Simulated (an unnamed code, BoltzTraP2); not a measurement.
# La2AsN (invented, CuAu-ordered zincblende type): band edges, effective masses and transport, part 5 of 5

How do electrons and holes move in La2AsN (invented, CuAu-ordered zincblende type)? Find the band edges, their curvature and the transport coefficients against doping.

unnamed code; DFT PBE, scalar-relativistic, plane waves, PAW.

So far, gap on the ground-state mesh (eV): step 2 (a first look on a coarse mesh) 0.613; step 4 (relaxation) 0.352; step 5 (tight relaxation) 0.365; step 6 (bands over the whole zone) 0.365; step 9 (curvature at the band edges) 0.365. Also hole density-of-states mass at 300 K (m_e): step 10 (Boltzmann transport at constant relaxation time) 1.33.

## (11) The same bands in BoltzTraP2

BoltzTraP2 reads the same dense bands, as an independent check.

This step: DFT PBE, scalar-relativistic, plane waves, PAW; rigid bands, constant relaxation time (BoltzTraP2 26.3.1).

Launch:

```
$ btp2 -vv -n 2 interpolate -m 3 -e -0.1 -E 0.1 boltztrap.boltztrap
$ btp2 -vv -n 2 integrate interpolation.bt2 200:900:200
```

Numbers of over 12 decimals in the logs are rounded to 6 here.

Log:

```text
[... loader messages cut ...]
INFO    │ successfully loaded a VASP calculation
INFO    │ Fermi energy: 0.302635
INFO    │ Number of independent second-order linear response tensors: 2
INFO    │ Nvalence (before BANDANA) = 42.0
INFO    │ BANDANA output
INFO    │ 15 0.202134 0.234199 True
INFO    │ 16 0.206959 0.245553 True
INFO    │ 17 0.235019 0.273209 True
INFO    │ 18 0.235751 0.273895 True
INFO    │ 19 0.251663 0.295933 True
INFO    │ 20 0.264811 0.295933 True
INFO    │ 21 0.309330 0.363221 True
INFO    │ 22 0.363936 0.384574 True
INFO    │ 23 0.373345 0.397185 True
INFO    │ 24 0.373345 0.399144 True
INFO    │ 25 0.390475 0.403319 True
INFO    │ 26 0.398121 0.406080 True
INFO    │ Nvalence (after BANDANA chops off low and high lying bands) = 12.0
INFO    │ there are 216 irreducible k points in the input
INFO    │ 648 irreducible k points have been requested
INFO    │ 16 unique rotations
INFO    │ 10368 total k points in the sphere
INFO    │ 811 irreducible k points have been generated
INFO    │ the interpolation took 0.114 s
INFO    │ about to save the results to <dir>
INFO    │ saving the results took 0.0605 s
INFO    │ successfully loaded a BT2 calculation
INFO    │ Fermi energy: 0.302635
INFO    │ sucessfully loaded interpolation.bt2
INFO    │ rebuilding the bands took 0.342 s
INFO    │ computing the DOS took 0.102 s
INFO    │ smoothing the DOS took 0.000821 s
INFO    │ Temperatures: [200. 400. 600. 800.]
INFO    │ Fermi level from DFT: 0.302635
INFO    │ Refined Fermi level: 0.302688
INFO    │ Intrinsic chemical potential for each T: [0.30268784 0.30268784 0.30461143 0.30535331]
INFO    │ Chemical potentials: [0.22548628 0.22580268 0.22611908 0.22643548 0.22675188 0.22706828
INFO    │  ...
INFO    │ computing the FD moments took 0.231 s
INFO    │ trace output file: interpolation.trace
INFO    │ conductivity/seebeck output file: interpolation.condtens
INFO    │ Hall coefficient output file: interpolation.halltens
INFO    │ JSON output file: interpolation.btj
```

It took 4.8 s on 2 threads of AMD EPYC 7R43, shared host; peak memory 0.67 GiB.

Resolved: 1.6 or more steps of the interpolation mesh to the thermal or Fermi wavevector, and some 400 points in the thermal shell; interpolated between the rows of .condtens and .halltens to the stated doping; y agrees with x. Transport, by row, the first 40 of 48 rows:

```
T (K)  doping (cm^-3, + holes)  mu - E_VBM (eV)  S x (uV/K)  S z (uV/K)  sigma/tau x (1/(Ω m s))  sigma/tau z (1/(Ω m s))  kappa_e/tau x (W/(m K s))  kappa_e/tau z (W/(m K s))  R_H xyz, B along z (cm³/C)  resolved by the mesh
  200                 -1.00e21           0.8333       -19.6       -26.7                  1.58e19                  4.94e19                    8.37e13                    2.35e14                    -0.00777                    no
  200                 -3.00e20           0.6567       -27.1       -33.3                  7.70e18                  1.76e19                    3.72e13                    8.70e13                     -0.0151                    no
  200                 -1.00e20           0.5475       -29.4       -52.6                  4.21e18                  6.10e18                    1.87e13                    3.25e13                     -0.0565                    no
  200                 -3.00e19           0.4607       -71.5      -102.5                  1.76e18                  2.13e18                    8.17e12                    9.87e12                      -0.217                    no
  200                 -1.00e19           0.4081      -107.3      -110.6                  7.43e17                  7.87e17                    2.86e12                    3.55e12                      -0.636                    no
  200                 -1.00e18           0.3506      -300.8      -301.1                  8.11e16                  8.69e16                    2.31e11                    2.67e11                       -6.46                    no
  200                  1.00e18           0.0515       487.8       465.1                  3.34e16                  3.15e16                    1.09e11                    1.27e11                        8.18                    no
  200                  1.00e19           0.0088       287.2       271.9                  3.48e17                  3.12e17                    1.16e12                    1.31e12                       0.799                    no
  200                  3.00e19          -0.0163       191.2       191.2                  1.09e18                  9.13e17                    3.84e12                    3.95e12                       0.258                    no
  200                  1.00e20          -0.0551       104.4       116.6                  3.42e18                  2.98e18                    1.45e13                    1.31e13                      0.0727                    no
  200                  3.00e20          -0.1123          61        63.2                  8.92e18                  8.33e18                    3.84e13                    4.02e13                      0.0226                    no
  200                  1.00e21          -0.2055        45.6        51.6                  2.20e19                  2.44e19                    1.08e14                    1.32e14                     0.00644                    no
  400                 -1.00e21           0.8263       -40.9       -43.9                  1.63e19                  4.82e19                    1.75e14                    4.59e14                    -0.00716                   yes
  400                 -3.00e20           0.6483       -51.5       -72.2                  7.54e18                  1.74e19                    7.32e13                    1.67e14                      -0.017                    no
  400                 -1.00e20           0.5352       -69.6      -102.2                  3.86e18                  6.31e18                    3.49e13                    6.58e13                     -0.0599                    no
  400                 -3.00e19            0.444      -123.5      -152.7                  1.60e18                  2.10e18                    1.28e13                    1.98e13                      -0.219                    no
  400                 -1.00e19           0.3847      -193.3      -218.5                  6.17e17                  7.34e17                    4.58e12                    6.90e12                      -0.667                    no
  400                 -1.00e18           0.2943      -372.9      -394.5                  6.79e16                  7.80e16                    7.28e11                    9.42e11                       -6.49                    no
  400                  1.00e18           0.1415         536       536.5                  3.32e16                  3.05e16                    8.27e11                    9.63e11                        6.78                   yes
  400                  1.00e19           0.0609       373.2       384.2                  3.18e17                  2.90e17                    2.48e12                    2.71e12                       0.756                   yes
  400                  3.00e19           0.0195       281.5       294.6                  9.47e17                  8.64e17                    7.41e12                    7.98e12                        0.25                   yes
  400                  1.00e20          -0.0331       188.7       204.9                  3.01e18                  2.81e18                    2.52e13                    2.69e13                      0.0734                   yes
  400                  3.00e20          -0.0964       123.9       141.9                  7.99e18                  7.98e18                    7.41e13                    8.23e13                      0.0238                    no
  400                  1.00e21          -0.1883        89.5       105.8                  2.05e19                  2.38e19                    2.02e14                    2.42e14                     0.00678                   yes
  600                 -1.00e21           0.8143       -68.5       -64.3                  1.65e19                  4.67e19                    2.85e14                    6.50e14                    -0.00644                   yes
  600                 -3.00e20           0.6343       -78.4      -104.9                  7.30e18                  1.70e19                    1.08e14                    2.37e14                     -0.0189                   yes
  600                 -1.00e20           0.5151      -109.7      -149.4                  3.51e18                  6.19e18                    4.69e13                    9.27e13                     -0.0638                    no
  600                 -3.00e19           0.4161        -174      -214.1                  1.37e18                  2.00e18                    1.70e13                    3.07e13                      -0.228                   yes
  600                 -1.00e19           0.3458      -243.9      -284.4                  5.20e17                  7.05e17                    8.76e12                    1.37e13                       -0.67                   yes
  600                 -1.00e18           0.2549      -180.4      -251.5                  1.33e17                  1.66e17                    1.50e13                    1.81e13                       -1.93                    no
  600                  1.00e18           0.2178        72.8       -11.3                  1.07e17                  1.23e17                    1.83e13                    2.33e13                      -0.758                    no
  600                  1.00e19           0.1326       407.2       415.3                  2.85e17                  2.85e17                    9.94e12                    1.35e13                       0.648                   yes
  600                  3.00e19           0.0746       349.6       370.9                  8.04e17                  7.99e17                    1.23e13                    1.52e13                       0.249                   yes
  600                  1.00e20           0.0057       257.9       281.7                  2.57e18                  2.60e18                    3.38e13                    3.99e13                      0.0754                   yes
  600                  3.00e20          -0.0671       183.8       208.2                  7.02e18                  7.47e18                    9.44e13                    1.13e14                      0.0247                   yes
  600                  1.00e21          -0.1655         127       148.5                  1.90e19                  2.26e19                    2.53e14                    3.15e14                     0.00706                   yes
  800                 -1.00e21           0.7971       -95.7       -84.2                  1.66e19                  4.46e19                    3.86e14                    7.86e14                    -0.00581                   yes
  800                 -3.00e20            0.614      -109.3      -134.4                  6.99e18                  1.63e19                    1.47e14                    2.96e14                     -0.0203                   yes
  800                 -1.00e20           0.4875      -148.3      -189.8                  3.16e18                  5.95e18                    6.24e13                    1.19e14                     -0.0672                   yes
  800                 -3.00e19           0.3798      -203.3      -253.3                  1.21e18                  1.97e18                    3.59e13                    5.83e13                       -0.22                   yes
```

Where its mesh resolves the carriers it lies within 2 µV/K of the own sums, in the mean over directions.

## (12) Summary of results

| Quantity | Value |
| --- | --- |
| gap | 0.365 eV, direct |
| valence-band maximum | Γ |
| conduction-band minimum | Γ |
| electron masses (mₑ) | 0.256, 0.256, 0.319 |
| hole masses along [100], from the top branch down (mₑ) | 1.68, 0.241 |
| hole masses along [001], from the top branch down (mₑ) | 0.814, 0.814 |
| Seebeck coefficient at 300 K, n-type 1e19 cm⁻³ (x, y, z) | -161, -161, -179 µV/K |
| Seebeck coefficient at 300 K, p-type 1e19 cm⁻³ (x, y, z) | 329, 329, 334 µV/K |

In words: La2AsN (invented, CuAu-ordered zincblende type) has a direct gap of 0.36 eV at this level, from Γ to Γ, with conductivity masses of 0.27 mₑ (from the curvature) for electrons and 0.86 mₑ (thermal average) for holes. The thermal electron mass at 300 K is 0.37 mₑ, far from the curvature value, so the band is not a simple parabola over kT or further valleys take part. The valence top is 2-fold degenerate, so holes have several branches whose masses depend on direction. At 1e20 cm⁻³ and 300 K the power factor over τ is larger for holes, by a factor of 3.6; equal relaxation times are assumed, which favours heavy bands. At low doping and high temperature, carriers excited across this gap cut the Seebeck coefficient and raise the Lorenz number. BoltzTraP2 and the finer own interpolation differ by 0 µV/K in the median over 9 shared points, 2 at most. Semilocal functionals usually give gaps that are too small, and light masses that are too light along with them. Spin–orbit coupling is left out, which can shift and split bands of the heavier elements. The structure was built on a prototype and is not known to exist; its stability against other structures was not tested. Heavy hole masses rest on level differences of a few meV, which the changing plane-wave count disturbs at this cutoff; they can be off by a quarter.

[Launcher and loader lines and one remark on files are left out of these logs.]

[Logs are printed without paths, hosts, clocks, repeated set-up lines and the standing remarks that a program may print on its own settings, such as how far it seeks lower states.]

[Hosts, paths, dates, database ids (printed as entryN), source tags and the programs' standing remarks are cut or masked in the printed files.]
